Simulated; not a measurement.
# Stack of 2H-WS2 under 2H-WSe2, upper layer turned by 180° in a perpendicular field, part 2 of 3

Aim: how the stack of 2H-WS2 under 2H-WSe2, upper layer turned by 180° screens a field along its normal, and what the field does to its bands. A positive field points along +c.

Plane-wave DFT, PBE-D3(BJ), built-in PAW.

So far. Step 2 (Relaxing the slab): The lattice constant a goes from 3.250 to 3.217 Å.

### Step 3. Single point, field 0, start network

A sawtooth potential applies the field, turning back in the middle of the vacuum. With the dipole correction the typed value is the field outside the slab. The induced dipole is small, so the SCF threshold is tight.

The cell differs from the one that the last finished run ended in (c 51.566 → 27.513 Å).

File input.yaml:

```yaml
crystal:
  lattice:
    - [3.216871546, 0.0, 0.0]
    - [-1.608435773, 2.7858924795, 0.0]
    - [0.0, 0.0, 27.5128874433]
  atoms:
    - { symbol: S, position: [0.3333333333, 0.6666666667, 0.3271194279] }
    - { symbol: W, position: [0.0, 0.0, 0.3836532673] }
    - { symbol: S, position: [0.3333333333, 0.6666666667, 0.4401400608] }
    - { symbol: Se, position: [0.0, 0.0, 0.5485949234] }
    - { symbol: W, position: [0.3333333333, 0.6666666667, 0.6107215539] }
    - { symbol: Se, position: [0.0, 0.0, 0.6728805721] }
kpoints:
  mp_grid: { grid: [18, 18, 1] }
  band_path:
    path: [[0, 0, 0], [0.5, 0, 0], [0.33333333, 0.33333333, 0], [0, 0, 0]]
    npoints: 16
hamiltonian:
  xc: pbe
  dispersion: d3bj
scf:
  occupations: { method: fermi_dirac, width: 0.02585 }
  convergence: { dr2_threshold: 1.0e-10 }
efield:
  axis: 3
  dipole_correction: true
  ramp_position: 0.97
  ramp_width: 0.06
  amplitude: 0
output:
  dos: { projected: true, e_range: [-6, 5] }
  write_potential: true
  write_density: true
  volumetric_format: npy
  elf: true
```

Run with:

```
$ dft run input.yaml --threads 4 --pin off --max-ram 8192MiB --backend cpu --events-out ev --progress --plain --runs-dir out
```

Numbers of over 12 decimals in the logs are rounded to 6 here.

The program printed:

```text
[...]
Crystal: 6 atoms, lattice volume = 246.567 Å³
Basis set: ecut = 420 eV, 4915 PW (Γ)
Bands: 44, of which v1, the nominal top of the filled ones, is band 36 counted from 1 (35 counted from 0)
Symmetry: 6 space group operations
[...]
k-points: 37 of 324 (time reversal used)
[...]
SCF iter   1: F=—  HF=-33518.254929 eV  |F-HF|=—  |Δ(HF+E_count)|=         —  Δρ=3.53e-3  dr2=6.15e-2  ethr=1.77e-3  p=0.035 e·Å  D=2.59e-2 V/Å  ΔV_dip=-0.71 eV  dr2_dipole=1.21e-2  V_vac-E_F(+/−)=4.19/4.90 eV  ⟨swp⟩=10.4  Hψ=7562  notcnv=0  defer=2
efield: sawtooth ramp at fractional position 0.9700 (set: `efield.ramp_position`, or a place that a band, a saddle search or an elastic batch's reference lends), width 0.0600; the density the first Hamiltonian is built on has a dipole p = 0.035 e·Å; the dipole correction subtracts the counter field D = 2.59e-2 V/Å, which shifts the + side's vacuum level by -0.71 eV against the − side's; the planar-averaged density in the ramp window peaks in size at 2.1e-5 e/Å³
[...]
SCF iter   2: F=—  HF=-33518.259732 eV  |F-HF|=—  |Δ(HF+E_count)|=   4.80e-3  Δρ=2.25e-3  dr2=4.37e-2  ethr=8.54e-5  p=0.006 e·Å  D=4.71e-3 V/Å  ΔV_dip=-0.13 eV  dr2_dipole=4.48e-3  V_vac-E_F(+/−)=4.60/4.73 eV  ⟨swp⟩=3.3  Hψ=2883  notcnv=0  defer=66
[...]
SCF iter  13: F=-33518.260358 eV  HF=-33518.260358 eV  |F-HF|=1.24e-10  |Δ(HF+E_count)|=  5.82e-11  Δρ=1.03e-7  dr2=5.05e-11  ethr=1.00e-12  p=0.005 e·Å  D=3.46e-3 V/Å  ΔV_dip=-0.10 eV  dr2_dipole=2.23e-14  V_vac-E_F(+/−)=4.50/4.60 eV  ⟨swp⟩=9.1  Hψ=5675  notcnv=0
SCF 1 converged in 13 iterations: F = -33518.260358 eV  dr2 = 5.05e-11
[...]
NSCF: frozen V_eff on 49 k-points
efield: sawtooth ramp at fractional position 0.9700 (kept from the solve that this one continues, or follows in the run), width 0.0600; the density the first Hamiltonian is built on has a dipole p = 0.005 e·Å; the dipole correction subtracts the counter field D = 3.46e-3 V/Å, which shifts the + side's vacuum level by -0.10 eV against the − side's; the planar-averaged density in the ramp window peaks in size at 8.3e-6 e/Å³
WARN: The output density's exchange-correlation potential varies sharply where the density is thin. Do not read a vacuum level from v_tot or v_xc, or from such a field of the output density. On a cell that repeats whose density bears no net charge and no dipole along the vacuum's axis use v_es (v_loc + v_h of the components); under efield.dipole_correction with no amplitude use v_es + v_field, which holds any externa [...]
SCF converged after 13 iterations
Free energy (F): -33518.260358 eV
[...]
Internal energy: -33518.260358 eV  (E = F + TS)
E sigma→0 (E₀):  -33518.260358 eV
Fermi energy:    3.444278 eV
Dipole field:    D = 0.003463 V/Å  (p = 0.004718 e·Å, saw-weighted, corrected)
Work function:   Φ+ = 4.5008 eV   Φ− = 4.5961 eV
Levels:          The Fermi level and band energies are counted from a zero that moves with the ramp; work functions are not
[...]
--- Band table (eV; the first three rows and the last of 37) ---
  k-point 0: bands = [... 32 lower, 1.9952, 1.9952, 2.1428, 2.8847, 5.0677, 5.0677, 5.2583, 5.2583, ... 4 higher]
  k-point 1: bands = [... 32 lower, 1.9052, 1.9715, 2.1455, 2.8217, 5.0250, 5.1602, 5.1658, 5.2151, ... 4 higher]
  k-point 2: bands = [... 32 lower, 1.6677, 1.8712, 2.1213, 2.6172, 4.9307, 4.9929, 5.0871, 5.4202, ... 4 higher]
  k-point 36: bands = [... 32 lower, 0.0770, 0.4212, 2.2386, 2.9534, 3.9318, 4.9326, 5.2696, 5.9493, ... 4 higher]
```

The job ended after 33 s (4 threads of Intel Xeon at 2.50GHz (Skylake/Cascade Lake), shared host; peak memory 0.87 GiB).

In the SCF lines HF is the Harris–Foulkes energy and dr2 the Hartree energy of the density residual, in eV; the loop may stop once dr2 is under the threshold and the program's other checks hold. Hψ counts applications of the Hamiltonian.

Numbers from this step:

| Quantity | Value |
| --- | --- |
| gap on the k-mesh | 0.9784 eV |
| dipole along the normal | 0.004718 e·Å |
| gap along the path | 0.9784 eV |
| smallest direct gap along the path | 0.9784 eV |
| step between the vacuum levels | -0.09528 eV |
| ionisation energy, upper face | 4.992 eV |
| electron affinity, upper face | 4.013 eV |
| ionisation energy, lower face | 5.087 eV |
| gap, the smaller of path and mesh | 0.9784 eV |

Running mean over a fixed 2.7 Å (it still follows the layers) of the planar mean; the ramp of the sawtooth is left out. Electron's electrostatic potential energy less the Fermi level against z:

z (Å), electron's electrostatic potential energy less the Fermi level (eV) and a bar from the least value:
```
      3.5        4.6 ##############################
      4.0        4.6 ##############################
      4.5        4.6 ##############################
      5.0        4.6 ##############################
      5.5        4.6 ##############################
      6.0        4.6 ##############################
      6.5        4.4 ##############################
      7.0        3.8 #############################
      7.5        1.9 #########################
      8.0       -0.6 ####################
      8.5       -2.9 ################
      9.0       -6.2 ##########
      9.5      -10.0 ###
     10.0      -11.7 
     10.5      -11.7 
     11.0      -11.7 
     11.5      -10.6 ##
     12.0       -7.1 ########
     12.5       -3.7 ###############
     13.0       -1.9 ##################
     13.5       -1.1 ####################
     14.0       -0.8 ####################
     14.5       -1.9 ##################
     15.0       -4.1 ##############
     15.5       -7.6 ########
     16.0       -9.9 ###
     16.5      -10.3 ###
     17.0      -10.3 ###
     17.5      -10.1 ###
     18.0       -8.2 ######
     18.5       -4.8 #############
     19.0       -2.1 ##################
     19.5       -0.2 #####################
     20.0        1.7 #########################
     20.5        3.4 ############################
     21.0        4.3 #############################
     21.5        4.4 ##############################
     22.0        4.5 ##############################
     22.5        4.5 ##############################
     23.0        4.5 ##############################
     23.5        4.5 ##############################
     24.0        4.5 ##############################
```

The density of states has structure finer than the step of the table below, so its rows give means over 0.25 eV, whole bins alone (the curve runs from -6 to 2.46 eV). Peaks (eV: height): -5.940: 8.55, -4.760: 12.5, -4.510: 12.6, -3.220: 10.1, 1.500: 10.9, 1.720: 9.00, 2.110: 9.20.

The density of states by energy, zero at the Fermi level of the run, which the smearing sets inside the gap; means over each step:

```csv
energy (eV),density of states (states/eV a cell)
-5.75,3.85
-5.50,4.94
-5.25,2.48
-5.00,3.47
-4.75,5.88
-4.50,6.61
-4.25,2.74
-4.00,4.95
-3.75,4.09
-3.50,4.87
-3.25,6.02
-3.00,5.08
-2.75,4.96
-2.50,5.23
-2.25,4.07
-2.00,5.68
-1.75,4.07
-1.50,3.03
-1.25,3.89
-1.00,2.52
-0.75,1.17
-0.50,0.277
-0.25,0
0.00,0
0.25,0
0.50,0.0847
0.75,0.972
1.00,2.83
1.25,4.45
1.50,6.88
1.75,6.51
2.00,6.43
2.25,6.40
```

Projected DOS per atom over height of the atomic layer and energy from the Fermi level. Layers: S W S Se W Se from below.

Values in states/eV, 22 rows by 6 columns, each cell a mean:
```
0.42 1.22 0.35 0.75 2.80 0.70
0.48 2.31 0.53 0.33 1.71 0.53
0.92 3.13 0.75 0.27 1.10 0.32
0.39 1.63 0.40 0.16 0.44 0.13
0.08 0.49 0.10 0.05 0.11 0.03
0.00 0.01 0.00 0.00 0.00 0.00
0.00 0.00 0.00 0.00 0.00 0.00
0.00 0.01 0.01 0.02 0.11 0.01
0.01 0.09 0.06 0.24 0.85 0.19
0.06 0.30 0.07 0.72 1.68 0.71
0.21 0.98 0.18 0.46 0.77 0.52
0.37 1.74 0.37 0.79 1.11 0.81
0.63 0.53 0.55 0.86 1.03 0.90
0.93 0.22 0.90 1.08 0.87 1.09
1.32 0.71 1.31 0.67 0.74 0.63
0.80 0.82 0.79 0.67 0.88 0.66
0.66 0.74 0.66 0.91 0.78 0.92
0.63 0.73 0.63 0.39 0.45 0.48
1.24 1.11 1.11 1.01 1.10 1.09
0.53 0.47 0.49 0.59 0.49 0.65
1.13 1.02 1.01 0.36 0.36 0.45
0.77 0.64 0.85 0.96 0.84 0.96
```
Columns: height of the atomic layer (Å) from 9 to 18.5 (not evenly spaced); rows upwards: energy from the Fermi level (eV) from -5.96 to 2.41.

Electronic bands along the path, in eV, zero at the Fermi level of the run, which the smearing sets inside the gap:

```csv
point,band 33,band 34,band 35,band 36,band 37,band 38,band 39,band 40
Γ,-1.45,-1.45,-1.30,-0.56,1.62,1.62,1.81,1.81
halfway,-2.24,-1.95,-1.80,-1.58,1.10,1.31,1.54,1.97
M,-2.56,-2.07,-1.58,-1.16,1.53,1.99,2.29,2.43
halfway,-3.17,-2.83,-1.64,-0.85,1.21,1.96,2.23,2.44
K,-3.37,-3.02,-1.21,-0.49,0.49,1.49,1.83,2.50
halfway,-2.40,-2.01,-1.85,-1.26,0.75,1.21,1.59,1.79
Γ,-1.45,-1.45,-1.30,-0.56,1.62,1.62,1.81,1.81
```

Valence density in the ca plane at fractional y = 0.667, with atoms of S and W within 0.2 Å of it. It is the smooth field of the valence electrons, not physical close to the nuclei.

Ten steps, logarithmic in the rise over the least value, from '0' (0.0 e/Å³) to '9' (4.9 e/Å³), each cell a mean:
```
00000011233456654332111245554444445554310000
00000001233456644332111245554444445554310000
00000013455445544554321234444455544443210000
00000135666654456666531123345788854432100000
00000146656654456656642112345899974322100000
00000146656654456656642112336999974321100000
00000135666654456666531123345799864432100000
00000023455544445554321234444566544443210000
```
Columns run along c (16.0 Å, from fractional 0.20 to 0.79 of the cell), rows up along a (3.2 Å). Atoms in or near the plane, at fractional coordinates: S at (0.33, 0.33), S at (0.44, 0.33), W at (0.61, 0.33).

ELF in the ca plane at fractional y = 0.667, with atoms of S and W within 0.2 Å of it. It is the smooth field of the valence electrons, not physical close to the nuclei.

Ten even steps from '0' (0.00) to '9' (0.94), each cell a mean:
```
00000000000000000012332232123320026777653334
00000000000000000012221232122210026777653334
00000000000000013467764222367764014666632223
00000000000000247898787423688898301244335663
00000000000001368996247523762499610012246356
00000000000001369996147523751399610012256256
00000000000000257998787423687798401234336664
00000000000000013678875222478875113566532332
```
Columns run along c (16.0 Å, from fractional 0.06 to 0.65 of the cell), rows up along a (3.2 Å). Atoms in or near the plane, at fractional coordinates: S at (0.33, 0.33), S at (0.44, 0.33), W at (0.61, 0.33).

Electrostatic potential energy in the ca plane at fractional y = 0.667, with atoms of S and W within 0.2 Å of it. With pseudopotentials it is smooth inside the atoms' cores, unlike the true potential.

Values in eV, 5 rows by 16 columns, each cell a mean:
```
  8   8   8   8   8   8   7   4  -9  -8   4   7   4  -7   2   2
  8   8   8   8   8   8   5  -1  -4  -4  -1   6   5  -2  -3  -6
  8   8   8   8   8   8  -4 -30  -4  -5 -30  -3   7   4 -24 -35
  8   8   8   8   8   8  -8 -32  -6  -8 -32  -6   7   4 -28 -38
  8   8   8   8   8   8   3 -11  -3  -3 -12   3   6   1 -10 -18
```
Columns run along c (16.0 Å, from fractional 0.06 to 0.65 of the cell; values clipped at the 3rd and 97th percentile), rows up along a (3.2 Å). Atoms in or near the plane, at fractional coordinates: S at (0.33, 0.33), S at (0.44, 0.33), W at (0.61, 0.33).

The gap is 0.98 eV, with the valence edge 4.99 eV and the conduction edge 4.01 eV under the upper vacuum level. Spin-orbit coupling, left out in this run, matters for the bands of elements this heavy.

### Step 4. Atoms held, field 0.05 V/Å

input.yaml: that of step 3 with these lines changed.

```diff
@@ -28,5 +28,4 @@
   ramp_width: 0.06
-  amplitude: 0
+  amplitude: 0.05
 output:
-  dos: { projected: true, e_range: [-6, 5] }
   write_potential: true
@@ -34,2 +33 @@
   volumetric_format: npy
-  elf: true
```

The program printed:

```text
[...]
Crystal: 6 atoms, lattice volume = 246.567 Å³
Basis set: ecut = 420 eV, 4915 PW (Γ)
Bands: 44, of which v1, the nominal top of the filled ones, is band 36 counted from 1 (35 counted from 0)
Symmetry: 6 space group operations
[...]
k-points: 37 of 324 (time reversal used)
[...]
k-point 0: bands = [... 32 lower, 2.0183, 2.0183, 2.1459, 2.8852, 5.0485, 5.0485, 5.2384, 5.2384, ... 4 higher]
  k-point 1: bands = [... 32 lower, 1.9283, 1.9914, 2.1505, 2.8230, 5.0052, 5.1420, 5.1460, 5.1943, ... 4 higher]
  k-point 2: bands = [... 32 lower, 1.6908, 1.8882, 2.1248, 2.6216, 4.9074, 4.9773, 5.0680, 5.4006, ... 4 higher]
  k-point 36: bands = [... 32 lower, 0.0646, 0.4431, 2.2196, 2.9760, 3.9124, 4.9556, 5.2747, 5.9478, ... 4 higher]
[key lines of the parts left out:]
SCF converged after 16 iterations
Free energy (F): -33518.261260 eV
Fermi energy:    3.445539 eV
Dipole field:    D = 0.023036 V/Å  (p = 0.031389 e·Å, saw-weighted, corrected)
```

Wall time 34 s (4 threads); peak memory 0.84 GiB.

The dipole is 0.0314 e·Å, 0.0267 e·Å from its value without field, and the gap 0.936 eV.

### Step 5. Single point, field -0.05 V/Å

input.yaml: that of step 4 with these lines changed.

```diff
@@ -28,3 +28,3 @@
   ramp_width: 0.06
-  amplitude: 0.05
+  amplitude: -0.05
 output:
```

The program printed:

```text
[...]
Crystal: 6 atoms, lattice volume = 246.567 Å³
Basis set: ecut = 420 eV, 4915 PW (Γ)
Bands: 44, of which v1, the nominal top of the filled ones, is band 36 counted from 1 (35 counted from 0)
Symmetry: 6 space group operations
[...]
k-points: 37 of 324 (time reversal used)
[...]
k-point 0: bands = [... 32 lower, 1.9718, 1.9718, 2.1390, 2.8850, 5.0867, 5.0867, 5.2780, 5.2780, ... 4 higher]
  k-point 1: bands = [... 32 lower, 1.8819, 1.9504, 2.1406, 2.8213, 5.0445, 5.1781, 5.1856, 5.2360, ... 4 higher]
  k-point 2: bands = [... 32 lower, 1.6443, 1.8526, 2.1179, 2.6139, 4.9538, 5.0083, 5.1060, 5.4398, ... 4 higher]
  k-point 36: bands = [... 32 lower, 0.0901, 0.3991, 2.2575, 2.9306, 3.9511, 4.9093, 5.2631, 5.9519, ... 4 higher]
[key lines of the parts left out:]
SCF converged after 16 iterations
Free energy (F): -33518.260788 eV
Fermi energy:    3.443355 eV
Dipole field:    D = -0.016107 V/Å  (p = -0.021948 e·Å, saw-weighted, corrected)
```

Wall time 34 s (4 threads); peak memory 0.84 GiB.

The dipole is -0.0219 e·Å, -0.0267 e·Å from its value without field, and the gap 1.020 eV.

### Step 6. Single point, field 0.1 V/Å

input.yaml: that of step 5 with these lines changed.

```diff
@@ -26,5 +26,5 @@
   dipole_correction: true
-  ramp_position: 0.97
-  ramp_width: 0.06
-  amplitude: -0.05
+  ramp_position: 0.96
+  ramp_width: 0.0854
+  amplitude: 0.1
 output:
```

The program printed:

```text
[...]
Crystal: 6 atoms, lattice volume = 246.567 Å³
Basis set: ecut = 420 eV, 4915 PW (Γ)
Bands: 44, of which v1, the nominal top of the filled ones, is band 36 counted from 1 (35 counted from 0)
Symmetry: 6 space group operations
[...]
k-points: 37 of 324 (time reversal used)
[...]
k-point 0: bands = [... 32 lower, 2.0368, 2.0368, 2.1441, 2.8822, 5.0248, 5.0248, 5.2143, 5.2143, ... 4 higher]
  k-point 1: bands = [... 32 lower, 1.9468, 2.0055, 2.1516, 2.8209, 4.9809, 5.1193, 5.1220, 5.1693, ... 4 higher]
  k-point 2: bands = [... 32 lower, 1.7093, 1.8992, 2.1245, 2.6229, 4.8795, 4.9572, 5.0445, 5.3766, ... 4 higher]
  k-point 36: bands = [... 32 lower, 0.0487, 0.4607, 2.1961, 2.9941, 3.8886, 4.9741, 5.2740, 5.9431, ... 4 higher]
[key lines of the parts left out:]
SCF converged after 15 iterations
Free energy (F): -33518.263497 eV
Fermi energy:    3.442566 eV
Dipole field:    D = 0.042608 V/Å  (p = 0.058058 e·Å, saw-weighted, corrected)
```

Wall time 33 s (4 threads); peak memory 0.84 GiB.

The dipole is 0.0581 e·Å, 0.0533 e·Å from its value without field, and the gap 0.895 eV.

### Step 7. Atoms held, field -0.1 V/Å

input.yaml: that of step 6 with these lines changed.

```diff
@@ -28,3 +28,3 @@
   ramp_width: 0.0854
-  amplitude: 0.1
+  amplitude: -0.1
 output:
```

The program printed:

```text
[...]
Crystal: 6 atoms, lattice volume = 246.567 Å³
Basis set: ecut = 420 eV, 4915 PW (Γ)
Bands: 44, of which v1, the nominal top of the filled ones, is band 36 counted from 1 (35 counted from 0)
Symmetry: 6 space group operations
[...]
k-points: 37 of 324 (time reversal used)
[...]
k-point 0: bands = [... 32 lower, 1.9530, 1.9530, 2.1392, 2.8910, 5.1104, 5.1104, 5.3025, 5.3025, ... 4 higher]
  k-point 1: bands = [... 32 lower, 1.8631, 1.9333, 2.1403, 2.8266, 5.0686, 5.2005, 5.2101, 5.2617, ... 4 higher]
  k-point 2: bands = [... 32 lower, 1.6255, 1.8375, 2.1191, 2.6165, 4.9814, 5.0283, 5.1295, 5.4641, ... 4 higher]
  k-point 36: bands = [... 32 lower, 0.1086, 0.3818, 2.2811, 2.9124, 3.9750, 4.8906, 5.2598, 5.9603, ... 4 higher]
[key lines of the parts left out:]
SCF converged after 15 iterations
Free energy (F): -33518.262552 eV
Fermi energy:    3.448149 eV
Dipole field:    D = -0.035668 V/Å  (p = -0.048602 e·Å, saw-weighted, corrected)
```

Wall time 35 s (4 threads); peak memory 0.84 GiB; 2.2 min of CPU time.

The dipole is -0.0486 e·Å, -0.0533 e·Å from its value without field, and the gap 1.063 eV.

### Step 8. Atoms held, field 0.2 V/Å

input.yaml: that of step 7 with these lines changed.

```diff
@@ -28,3 +28,3 @@
   ramp_width: 0.0854
-  amplitude: -0.1
+  amplitude: 0.2
 output:
```

The program printed:

```text
[...]
Crystal: 6 atoms, lattice volume = 246.567 Å³
Basis set: ecut = 420 eV, 4915 PW (Γ)
Bands: 44, of which v1, the nominal top of the filled ones, is band 36 counted from 1 (35 counted from 0)
Symmetry: 6 space group operations
[...]
k-points: 37 of 324 (time reversal used)
[...]
k-point 0: bands = [... 32 lower, 2.0771, 2.0771, 2.1422, 2.8827, 4.9810, 4.9810, 5.1699, 5.1699, ... 4 higher]
  k-point 1: bands = [... 32 lower, 1.9872, 2.0319, 2.1605, 2.8232, 4.9358, 5.0768, 5.0778, 5.1237, ... 4 higher]
  k-point 2: bands = [... 32 lower, 1.7497, 1.9183, 2.1308, 2.6326, 4.8273, 4.9206, 5.0010, 5.3323, ... 4 higher]
  k-point 36: bands = [... 32 lower, 0.0234, 0.4996, 2.1528, 3.0336, 3.8449, 5.0142, 5.2720, 5.9412, ... 4 higher]
[key lines of the parts left out:]
SCF converged after 15 iterations
Free energy (F): -33518.271972 eV
Fermi energy:    3.440334 eV
Dipole field:    D = 0.081782 V/Å  (p = 0.111437 e·Å, saw-weighted, corrected)
```

Elapsed: 32 s, on 4 threads; peak memory 0.84 GiB; 2.1 min of CPU time.

The dipole is 0.111 e·Å, 0.107 e·Å from its value without field, and the gap 0.811 eV.

### Step 9. Atoms held, field -0.2 V/Å

input.yaml: that of step 8 with these lines changed.

```diff
@@ -28,3 +28,3 @@
   ramp_width: 0.0854
-  amplitude: 0.2
+  amplitude: -0.2
 output:
```

The program printed:

```text
[...]
Crystal: 6 atoms, lattice volume = 246.567 Å³
Basis set: ecut = 420 eV, 4915 PW (Γ)
Bands: 44, of which v1, the nominal top of the filled ones, is band 36 counted from 1 (35 counted from 0)
Symmetry: 6 space group operations
[...]
k-points: 37 of 324 (time reversal used)
[...]
k-point 0: bands = [... 32 lower, 1.9097, 1.9097, 2.1324, 2.9001, 5.1520, 5.1520, 5.3462, 5.3462, ... 4 higher]
  k-point 1: bands = [... 32 lower, 1.8197, 1.8918, 2.1337, 2.8346, 5.1111, 5.2394, 5.2539, 5.3080, ... 4 higher]
  k-point 2: bands = [... 32 lower, 1.5822, 1.7992, 2.1153, 2.6205, 5.0304, 5.0626, 5.1709, 5.4487, ... 4 higher]
  k-point 36: bands = [... 32 lower, 0.1419, 0.3420, 2.3225, 2.8704, 4.0175, 4.8474, 5.2441, 5.9751, ... 4 higher]
[key lines of the parts left out:]
SCF converged after 15 iterations
Free energy (F): -33518.270078 eV
Fermi energy:    3.459764 eV
Dipole field:    D = -0.074801 V/Å  (p = -0.101925 e·Å, saw-weighted, corrected)
```

Elapsed: 31 s, on 4 threads; peak memory 0.85 GiB; 2 min of CPU time.

The dipole is -0.102 e·Å, -0.107 e·Å from its value without field, and the gap 1.117 eV.

[end of part 2 of 3]

[Logs are printed without paths, hosts, clocks, repeated set-up lines and the standing remarks that a program may print on its own settings, such as how far it seeks lower states.]

[Hosts, paths, dates, database ids (printed as entryN), source tags and the programs' standing remarks are cut or masked in the printed files.]

[Maps of the electrostatic potential energy from the program leave out the sawtooth potential of an applied field or a dipole correction, so their vacuum need not be flat; planar profiles and work functions include it.]

[The density of states shown here was stored with 400 of the rows of the run's finer table, so its peaks can read low, often by over a quarter, or be missed, and its means over a window can be off by a tenth or more.]
